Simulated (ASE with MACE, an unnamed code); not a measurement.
## Which site? As in place of Si in Σ13 (510)[001] symmetric tilt boundary in Si with 11 % As, 0 of 8 solute atoms at the boundaries (76 atoms)

Aim: make As in place of Si at several sites of Σ13 (510)[001] symmetric tilt boundary in Si with 11 % As, 0 of 8 solute atoms at the boundaries (76 atoms), relax each, and compare their energies.

Main program and level: unnamed code; Kohn-Sham DFT, PBE, PAW (set soft_2), plane waves.

## 1. The starting structure

The cell holds 76 atoms: 68 Si and 8 As. Cell: a = 5.480 Å, b = 13.973 Å, c = 20.946 Å, α = 90.0°, β = 90.0°, γ = 90.0°. It derives from Si and As. Two grains of Si, mirror images, two boundaries a cell, the joint chosen and relaxed with the MACE-MP-0b2 potential; the cell scaled by Vegard's rule for 8 As among 76 atoms, 0 of them put at random on the 25 sites nearest the other grain and the rest on the 25 sites farthest from it; atoms relaxed with that potential at fixed cell. Lattice constants are starting values near those of PBE. Regions: lower grain, 40 atoms (34 Si and 6 As); upper grain, 36 atoms (34 Si and 2 As).

Limits known from the start: The cell is under 6 Å thick along one periodic direction, so every atom has periodic images of itself close by, which move with it and show among its neighbours and in g(r).

## 2. Single point at the start

The forces at the start show how far the geometry lies from a minimum of this functional.

Contents of input.yaml:

```yaml
crystal:
  lattice:
    - [5.48048, 0.0, 0.0]
    - [0.0, 13.97255, 0.0]
    - [0.0, 0.0, 20.94568]
  atoms:
    - { symbol: Si, position: [0.86938, 0.36143, 0.97816] }
    - { symbol: Si, position: [0.72864, 0.09175, 0.02105] }
    - { symbol: Si, position: [0.52562, 0.59205, 0.02032] }
    - { symbol: Si, position: [0.38796, 0.8633, 0.97672] }
    - { symbol: Si, position: [0.03841, 0.77175, 0.02423] }
    - { symbol: Si, position: [0.71343, 0.45615, 0.06026] }
    - { symbol: Si, position: [0.54141, 0.95584, 0.06025] }
    - { symbol: Si, position: [0.21904, 0.27133, 0.02536] }
    - { symbol: Si, position: [0.00511, 0.15664, 0.09222] }
    - { symbol: Si, position: [0.79015, 0.84495, 0.11192] }
    - { symbol: Si, position: [0.46736, 0.34468, 0.11228] }
    - { symbol: Si, position: [0.24855, 0.65624, 0.09216] }
    - { symbol: As, position: [0.98418, 0.53417, 0.13929] }
    - { symbol: Si, position: [0.74067, 0.23394, 0.16671] }
    - { symbol: Si, position: [0.50904, 0.73578, 0.16748] }
    - { symbol: As, position: [0.26647, 0.03338, 0.13932] }
    - { symbol: Si, position: [0.0113, 0.92052, 0.19383] }
    - { symbol: Si, position: [0.74901, 0.617, 0.21678] }
    - { symbol: Si, position: [0.49245, 0.12024, 0.21818] }
    - { symbol: Si, position: [0.23812, 0.41835, 0.19219] }
    - { symbol: Si, position: [0.98991, 0.30862, 0.24529] }
    - { symbol: As, position: [0.73905, 0.00058, 0.26934] }
    - { symbol: As, position: [0.50085, 0.50036, 0.26778] }
    - { symbol: Si, position: [0.25269, 0.80838, 0.24553] }
    - { symbol: As, position: [0.01589, 0.68408, 0.2956] }
    - { symbol: Si, position: [0.75938, 0.38725, 0.32381] }
    - { symbol: As, position: [0.47951, 0.88438, 0.32991] }
    - { symbol: Si, position: [0.23422, 0.18998, 0.29576] }
    - { symbol: Si, position: [0.96361, 0.08323, 0.354] }
    - { symbol: Si, position: [0.7582, 0.76478, 0.37273] }
    - { symbol: Si, position: [0.50012, 0.26976, 0.36825] }
    - { symbol: Si, position: [0.2888, 0.57568, 0.35457] }
    - { symbol: Si, position: [0.02196, 0.46477, 0.39847] }
    - { symbol: Si, position: [0.70745, 0.15689, 0.44022] }
    - { symbol: Si, position: [0.54021, 0.65036, 0.43648] }
    - { symbol: Si, position: [0.20466, 0.96921, 0.40477] }
    - { symbol: Si, position: [0.04358, 0.82715, 0.44347] }
    - { symbol: Si, position: [0.88352, 0.56006, 0.48254] }
    - { symbol: Si, position: [0.36232, 0.06289, 0.48629] }
    - { symbol: Si, position: [0.21856, 0.33116, 0.43978] }
    - { symbol: Si, position: [0.2349, 0.5914, 0.93962] }
    - { symbol: Si, position: [0.01632, 0.09076, 0.94016] }
    - { symbol: Si, position: [0.5241, 0.27256, 0.93127] }
    - { symbol: Si, position: [0.22944, 0.96136, 0.89615] }
    - { symbol: Si, position: [0.02785, 0.45914, 0.89764] }
    - { symbol: Si, position: [0.73164, 0.77458, 0.9303] }
    - { symbol: Si, position: [0.51341, 0.65688, 0.86873] }
    - { symbol: Si, position: [0.27176, 0.34268, 0.84808] }
    - { symbol: Si, position: [0.9791, 0.84739, 0.84733] }
    - { symbol: Si, position: [0.74178, 0.15611, 0.86795] }
    - { symbol: Si, position: [0.49478, 0.0361, 0.8209] }
    - { symbol: Si, position: [0.25216, 0.73923, 0.79723] }
    - { symbol: Si, position: [0.00871, 0.23136, 0.79428] }
    - { symbol: Si, position: [0.74987, 0.53145, 0.82626] }
    - { symbol: Si, position: [0.51464, 0.41845, 0.77155] }
    - { symbol: Si, position: [0.25399, 0.11421, 0.74405] }
    - { symbol: As, position: [0.9899, 0.61832, 0.7479] }
    - { symbol: Si, position: [0.7464, 0.92449, 0.76813] }
    - { symbol: Si, position: [0.49723, 0.81035, 0.71712] }
    - { symbol: As, position: [0.24898, 0.4978, 0.69265] }
    - { symbol: Si, position: [0.00569, 0.00047, 0.69306] }
    - { symbol: Si, position: [0.75579, 0.30607, 0.7171] }
    - { symbol: Si, position: [0.50682, 0.18882, 0.66715] }
    - { symbol: Si, position: [0.25565, 0.88868, 0.64007] }
    - { symbol: Si, position: [0.98788, 0.38391, 0.63763] }
    - { symbol: Si, position: [0.73654, 0.6929, 0.66483] }
    - { symbol: Si, position: [0.48085, 0.58007, 0.6104] }
    - { symbol: Si, position: [0.2456, 0.26677, 0.59316] }
    - { symbol: Si, position: [0.00632, 0.76867, 0.59268] }
    - { symbol: Si, position: [0.77018, 0.07711, 0.61474] }
    - { symbol: Si, position: [0.52189, 0.96287, 0.56512] }
    - { symbol: Si, position: [0.22321, 0.65147, 0.52887] }
    - { symbol: Si, position: [0.02075, 0.14996, 0.53294] }
    - { symbol: Si, position: [0.72439, 0.46223, 0.56346] }
    - { symbol: Si, position: [0.51473, 0.33214, 0.51912] }
    - { symbol: Si, position: [0.72594, 0.83111, 0.51927] }
kpoints:
  mp_grid: { grid: [2, 1, 1] }
hamiltonian:
  xc: pbe
scf:
  occupations: { method: fermi_dirac, width: 0.025 }
output:
  forces: true
```

Command:

```console
> dft run input.yaml --threads 6 --pin off --max-ram 102400MiB --backend cuda --events-out ev --progress --plain --runs-dir out
```

Numbers of over 12 decimals in the logs are rounded to 6 here.

What it wrote:

```text
Engine: dft, x86_64-unknown-linux-gnu
Pseudopotentials: kind: paw
Pseudopotential: Si, paw, valence charge 4, recommended cutoff 420 eV (normal), Si.paw
Pseudopotential: As, paw, valence charge 15, recommended cutoff 420 eV (normal), As.paw
Functional definition: PBE
  parameter kappa = 0.804
  parameter beta = 0.066725
  exchange = pbe_x(kappa = kappa, mu = beta*pi^2/3)
  correlation = pbe_c(beta = beta)
device memory: the entry about to start is reckoned to put 8.1 GiB on a device that reports 58.3 GiB free
GPU FFT provider: cuFFT
GPU libraries: cuBLAS 13.8.2, cuFFT 12.4.0, cuSOLVER 12.3.4
Crystal: 76 atoms, lattice volume = 1603.942 Å³
Basis set: ecut = 420 eV, 31311 PW (Γ), exchange–correlation on 80×192×288 points (8 copies of the dense FFT grid, shifted against one another)
Bands: 272, of which v1, the nominal top of the filled ones, is band 196 counted from 1 (195 counted from 0)
Symmetry: 1 space group operations
Space group: P1 (ITA 1), of the structure as read, at distance tolerance 1.2e-4 Å
k-points: 2
Non-local potential: Si, projectors of the file, l = 0: 2, l = 1: 2, l = 2: 2
Non-local potential: As, projectors of the file, l = 0: 2, l = 1: 2, l = 2: 3, l = 3: 1
PAW form: soft (Blöchl's): semilocal exchange-correlation on the pseudo side does not see the compensation charge
PAW one-centre angular grid: Si, 110 points (default); XC on 64 Gauss nodes
PAW one-centre angular grid: As, 590 points (default); XC on 64 Gauss nodes
Initial density: superposition of atomic densities (neutral atoms: chi_scale 0, normalization atom), corrected by the library's trained network
Initial wavefunctions: pseudopotential atomic-orbital guess
GPU buffer pool allocated for 552960 grid points (all kernels)
GPU transforms: local potential and band sums: pruned to the plane-wave sphere, on 40×96×144
Functional: x = pbe(κ = 0.804, μ = 0.219515), c = pbe(β = 0.066725)
SCF iter   1: F=—  HF=-82068.875803 eV  |F-HF|=—  |Δ(HF+E_count)|=         —  Δρ=3.74e-3  dr2=1.70e0  ethr=1.77e-3  ⟨swp⟩=6.0  Hψ=2380  notcnv=0  defer=76
preconditioner: auto → Resta (q_TF=auto, 2.157 Å⁻¹)  ε∞=5.5  [insulator: Δε(μ)=0.076 eV  Ē_g=7.708 eV  σ=0.025 eV  W_gap=0.63  n_scr=268 (ndim 8)  ℏωp=16.4 eV  f_vac=0.000  D(μ)=16.92/eV (n_scr^D=72)  ε∞_Penn≈5.5]
SCF iter   2: F=—  HF=-82068.748178 eV  |F-HF|=—  |Δ(HF+E_count)|=   1.28e-1  Δρ=1.72e-3  dr2=1.12e-1  ethr=4.34e-4  ⟨swp⟩=1.0  Hψ=626  notcnv=0  defer=108
preconditioner: auto → Kerker (q_TF=auto, 2.157 Å⁻¹)  [metal: Δε(μ)=0.037 eV  Ē_g=7.704 eV  σ=0.025 eV  W_gap=0.35  n_scr=268 (ndim 8)  ℏωp=16.4 eV  f_vac=0.000  D(μ)=24.48/eV (n_scr^D=130)]
SCF iter   3: F=—  HF=-82068.738232 eV  |F-HF|=—  |Δ(HF+E_count)|=   9.95e-3  Δρ=8.97e-4  dr2=4.29e-2  ethr=2.87e-5  ⟨swp⟩=2.0  Hψ=448  notcnv=0  defer=130
SCF iter   4: F=—  HF=-82068.735142 eV  |F-HF|=—  |Δ(HF+E_count)|=   3.09e-3  Δρ=2.76e-4  dr2=7.35e-3  ethr=1.09e-5  ⟨swp⟩=2.5  Hψ=613  notcnv=0  defer=130
SCF iter   5: F=—  HF=-82068.734111 eV  |F-HF|=—  |Δ(HF+E_count)|=   1.03e-3  Δρ=9.00e-5  dr2=1.10e-3  ethr=1.87e-6  ⟨swp⟩=2.0  Hψ=795  notcnv=0  defer=130
SCF iter   6: F=—  HF=-82068.736416 eV  |F-HF|=—  |Δ(HF+E_count)|=   2.31e-3  Δρ=4.56e-5  dr2=3.27e-4  ethr=2.80e-7  ⟨swp⟩=2.0  Hψ=796  notcnv=0  defer=130
SCF iter   7: F=—  HF=-82068.736407 eV  |F-HF|=—  |Δ(HF+E_count)|=   9.02e-6  Δρ=1.87e-5  dr2=4.43e-5  ethr=8.34e-8  ⟨swp⟩=2.0  Hψ=737  notcnv=0  defer=130
SCF iter   8: F=—  HF=-82068.735963 eV  |F-HF|=—  |Δ(HF+E_count)|=   4.44e-4  Δρ=6.81e-6  dr2=7.37e-6  ethr=1.13e-8  ⟨swp⟩=2.0  Hψ=921  notcnv=0  defer=130
SCF iter   9: F=—  HF=-82068.735963 eV  |F-HF|=—  |Δ(HF+E_count)|=   1.92e-7  Δρ=3.10e-6  dr2=1.12e-6  ethr=1.88e-9  ⟨swp⟩=2.0  Hψ=798  notcnv=0  defer=130
SCF iter  10: F=—  HF=-82068.735963 eV  |F-HF|=—  |Δ(HF+E_count)|=   1.43e-7  Δρ=1.83e-6  dr2=3.59e-7  ethr=2.86e-10  ⟨swp⟩=2.0  Hψ=796  notcnv=0  defer=130
SCF iter  11: F=-82068.735963 eV  HF=-82068.735963 eV  |F-HF|=7.06e-8  |Δ(HF+E_count)|=   2.02e-8  Δρ=8.53e-7  dr2=9.63e-8  ethr=2.55e-11  ⟨swp⟩=2.0  Hψ=1742  notcnv=0
SCF 1 converged in 11 iterations: F = -82068.735963 eV  dr2 = 9.63e-8
  greatest PAW one-centre occupation: 0.999 electrons in one spin orbital (limit 2), on the As atom at site 26 (counted from 0), in its partial waves of l = 2
SCF converged after 11 iterations
Free energy (F): -82068.735963 eV
Harris-Foulkes:  -82068.735963 eV  (|F-HF|=7.06e-8)
Internal energy: -82068.687855 eV  (E = F + TS)
E sigma→0 (E₀):  -82068.711909 eV
Entropy (-TS):   -0.048108 eV (-0.633 meV/atom)
Fermi energy:    6.661877 eV
--- Per-component energies (eV) ---
  E_band       = -2057.665689
  E_kinetic    = 3522.648123
  E_local      = -28549.355883  (includes V_loc(G=0)·N_el)
  E_nonlocal   = -3607.949361
  E_hartree    = 14334.481819
  E_xc         = -4366.645453
  E_vxc        = -3785.708590  (∫ρ·V_xc dr)
  E_paw        = -49542.339044  (= ΣΔE_a)
  E_vpaw       = 1693.735894  (= ΣTr[D̂ρ^β])
  E_aug_tail   = 0.000494  (compensation charges beyond the density's cutoff)
  E_ewald      = -13859.528551
  E_smearing   = -0.048108  (= −TS)
  E_closure    = -0.000000  (closes the sum)
  Σ components = -82068.735963   (vs F -82068.735963, Δ=0.00e0)
--- Forces (eV/Å), atoms counted from 1 ---
  atom   1  Si     0.18989507    -0.29552457     0.16545281
  atom   2  Si     0.04300379     0.15734767    -0.08781848
  atom   3  Si    -0.02419194     0.10054690     0.03354945
  atom   4  Si    -0.23880994    -0.27326658     0.15948310
  atom   5  Si    -0.21764502    -0.27510910    -0.50878974
  atom   6  Si    -0.39357868     0.11942460     0.01913773
  atom   7  Si     0.20810225     0.11900550     0.06626385
  atom   8  Si     0.26193410    -0.24910941    -0.56304058
  atom   9  Si    -0.32532796     0.13813090    -0.51440093
  atom  10  Si    -0.25425011    -0.30826423    -0.00896345
  atom  11  Si     0.27663393    -0.25854634    -0.28918034
  atom  12  Si     0.32149580     0.20772902    -0.61036021
  atom  13  As     0.30278476     0.03750147    -0.26164218
  atom  14  Si     0.08090293     0.20774715    -0.03271769
[...]
atom  75  Si     0.02197571    -0.10475916    -0.13129371
  atom  76  Si     0.02128817    -0.20185921    -0.08455514
  max |Σ_I F_I| component: 1.30e-4 eV/Å
```

It took 3.5 s on 1 × NVIDIA H100 80GB HBM3 with 6 threads of AMD EPYC 7R13 (Zen 3), shared host; peak memory 1.3 GiB; 4.4 s of CPU time.

That memory is the host's; the program planned 8.1 GiB on the GPU.

The r.m.s. force at the start is 0.23 eV/Å.

## 3. Relaxation

The atoms are relaxed in the fixed cell, aiming at the force tolerance of the input.

Contents of input.yaml:

```yaml
crystal:
  lattice:
    - [5.48048, 0.0, 0.0]
    - [0.0, 13.97255, 0.0]
    - [0.0, 0.0, 20.94568]
  atoms:
    [... the 76 atom lines of step 2 ...]
kpoints:
  mp_grid: { grid: [2, 1, 1] }
hamiltonian:
  xc: pbe
scf:
  occupations: { method: fermi_dirac, width: 0.025 }
output:
  forces: true
relax:
  f_tol: 0.05
  max_steps: 150
```

What it wrote:

```text
[...]
GPU FFT provider: cuFFT
GPU libraries: cuBLAS 13.8.2, cuFFT 12.4.0, cuSOLVER 12.3.4
Crystal: 76 atoms, lattice volume = 1603.942 Å³
Basis set: ecut = 420 eV, 31311 PW (Γ), exchange–correlation on 80×192×288 points (8 copies of the dense FFT grid, shifted against one another)
Bands: 272, of which v1, the nominal top of the filled ones, is band 196 counted from 1 (195 counted from 0)
Symmetry: 1 space group operations
[...]
k-points: 2
[...]
GPU buffer pool allocated for 552960 grid points (all kernels)
[...]
SCF iter   1: F=—  HF=-82068.875799 eV  |F-HF|=—  |Δ(HF+E_count)|=         —  Δρ=3.74e-3  dr2=1.70e0  ethr=1.77e-3  ⟨swp⟩=6.0  Hψ=2380  notcnv=0  defer=76
[...]
SCF iter   6: F=—  HF=-82068.735966 eV  |F-HF|=—  |Δ(HF+E_count)|=   5.77e-5  Δρ=4.56e-5  dr2=3.30e-4  ethr=2.80e-7  ⟨swp⟩=2.0  Hψ=714  notcnv=0  defer=130
SCF iter   7: F=-82068.735928 eV  HF=-82068.735961 eV  |F-HF|=3.28e-5  |Δ(HF+E_count)|=   4.41e-6  Δρ=1.89e-5  dr2=4.43e-5  ethr=1.59e-8  ⟨swp⟩=2.5  Hψ=1638  notcnv=0
SCF 1 converged in 7 iterations: F = -82068.735928 eV  dr2 = 4.43e-5
[...]
relax step   1: F+E_penalty+E_count = -82068.73592845 eV  Δ(F+E_penalty+E_count) = +0.000e0 eV  max|allowed force component| = 1.071e0 eV/Å  Δτ_max = 0.0000 Å  (7 SCF iters, dr2 threshold 6.25e-5 eV, accepted)
[... from here on, the SCF cycles and remarks between the steps are left out ...]
relax step   2: F+E_penalty+E_count = -82069.77193034 eV  Δ(F+E_penalty+E_count) = -1.036e0 eV  max|allowed force component| = 3.273e-1 eV/Å  Δτ_max = 0.1892 Å  (7 SCF iters, dr2 threshold 7.17e-5 eV, accepted)
relax step   3: F+E_penalty+E_count = -82069.94430817 eV  Δ(F+E_penalty+E_count) = -1.724e-1 eV  max|allowed force component| = 2.400e-1 eV/Å  Δτ_max = 0.0809 Å  (6 SCF iters, dr2 threshold 6.70e-6 eV, accepted)
relax step   4: F+E_penalty+E_count = -82070.10751312 eV  Δ(F+E_penalty+E_count) = -1.632e-1 eV  max|allowed force component| = 2.274e-1 eV/Å  Δτ_max = 0.2000 Å  (7 SCF iters, dr2 threshold 5.38e-6 eV, accepted)
relax step   5: F+E_penalty+E_count = -82070.28956565 eV  Δ(F+E_penalty+E_count) = -1.821e-1 eV  max|allowed force component| = 2.927e-1 eV/Å  Δτ_max = 0.1934 Å  (8 SCF iters, dr2 threshold 2.78e-5 eV, accepted)
relax step   6: F+E_penalty+E_count = -82070.50939301 eV  Δ(F+E_penalty+E_count) = -2.198e-1 eV  max|allowed force component| = 3.216e-1 eV/Å  Δτ_max = 0.1946 Å  (6 SCF iters, dr2 threshold 7.69e-5 eV, accepted)
relax step   7: F+E_penalty+E_count = -82070.70956849 eV  Δ(F+E_penalty+E_count) = -2.002e-1 eV  max|allowed force component| = 2.691e-1 eV/Å  Δτ_max = 0.1955 Å  (6 SCF iters, dr2 threshold 1.00e-4 eV, accepted)
relax step   8: F+E_penalty+E_count = -82070.54212067 eV  Δ(F+E_penalty+E_count) = +1.674e-1 eV  max|allowed force component| = 3.772e-1 eV/Å  Δτ_max = 0.2000 Å  (6 SCF iters, dr2 threshold 5.07e-5 eV, rejected (line search))
relax step   9: F+E_penalty+E_count = -82070.75913578 eV  Δ(F+E_penalty+E_count) = -4.957e-2 eV  max|allowed force component| = 1.288e-1 eV/Å  Δτ_max = 0.0652 Å  (8 SCF iters, accepted)
relax step  10: F+E_penalty+E_count = -82070.72955146 eV  Δ(F+E_penalty+E_count) = +2.958e-2 eV  max|allowed force component| = 2.960e-1 eV/Å  Δτ_max = 0.0894 Å  (6 SCF iters, dr2 threshold 3.80e-6 eV, rejected (line search))
relax step  11: F+E_penalty+E_count = -82070.76986551 eV  Δ(F+E_penalty+E_count) = -1.073e-2 eV  max|allowed force component| = 2.513e-2 eV/Å  Δτ_max = 0.0293 Å  (7 SCF iters, accepted)
SCF converged after 7 iterations
Free energy (F): -82070.769866 eV
[...]
Internal energy: -82070.765844 eV  (E = F + TS)
E sigma→0 (E₀):  -82070.767855 eV
Entropy (-TS):   -0.004022 eV (-0.053 meV/atom)
Fermi energy:    6.533157 eV
[...]
Σ components = -82070.769866   (vs F -82070.769866, Δ=0.00e0)
--- Forces (eV/Å), atoms counted from 1 ---
  atom   1  Si    -0.00263665    -0.00595399     0.00205031
  atom   2  Si    -0.00200739     0.00403159     0.00254364
  atom   3  Si     0.00215194    -0.00045712    -0.00006514
  atom   4  Si     0.00389547     0.00030525     0.00864723
[...]
atom  76  Si     0.00468876     0.01541453    -0.00661687
  max |Σ_I F_I| component: 2.98e-5 eV/Å
--- Relaxed structure (11 steps of the walk, 9 accepted, 0 SCFs on fresh bases) ---
  F+E_penalty+E_count = -82070.76986551 eV   max|allowed force component| = 2.513e-2 eV/Å
  atoms:
    - { symbol: Si, position: [0.859931, 0.350410, 0.976560] }
    - { symbol: Si, position: [0.691984, 0.085025, 0.021717] }
    - { symbol: Si, position: [0.564716, 0.582578, 0.021615] }
    - { symbol: Si, position: [0.389003, 0.852444, 0.976621] }
[...]
- { symbol: Si, position: [0.746370, 0.835078, 0.517403] }
```

The job ended after 18 s (1 × NVIDIA H100 80GB HBM3 with 6 threads; peak memory 1.3 GiB; 32 s of CPU time).

That memory is the host's; the program planned 8.1 GiB on the GPU.

The relaxation converged after 11 steps, 2.03 eV below its start, with a largest force component of 0.025 eV/Å.

[end of part 1 of 3]

[Logs are printed without paths, hosts, clocks, repeated set-up lines and the standing remarks that a program may print on its own settings, such as how far it seeks lower states.]

[Hosts, paths, dates, database ids (printed as entryN), source tags and the programs' standing remarks are cut or masked in the printed files.]
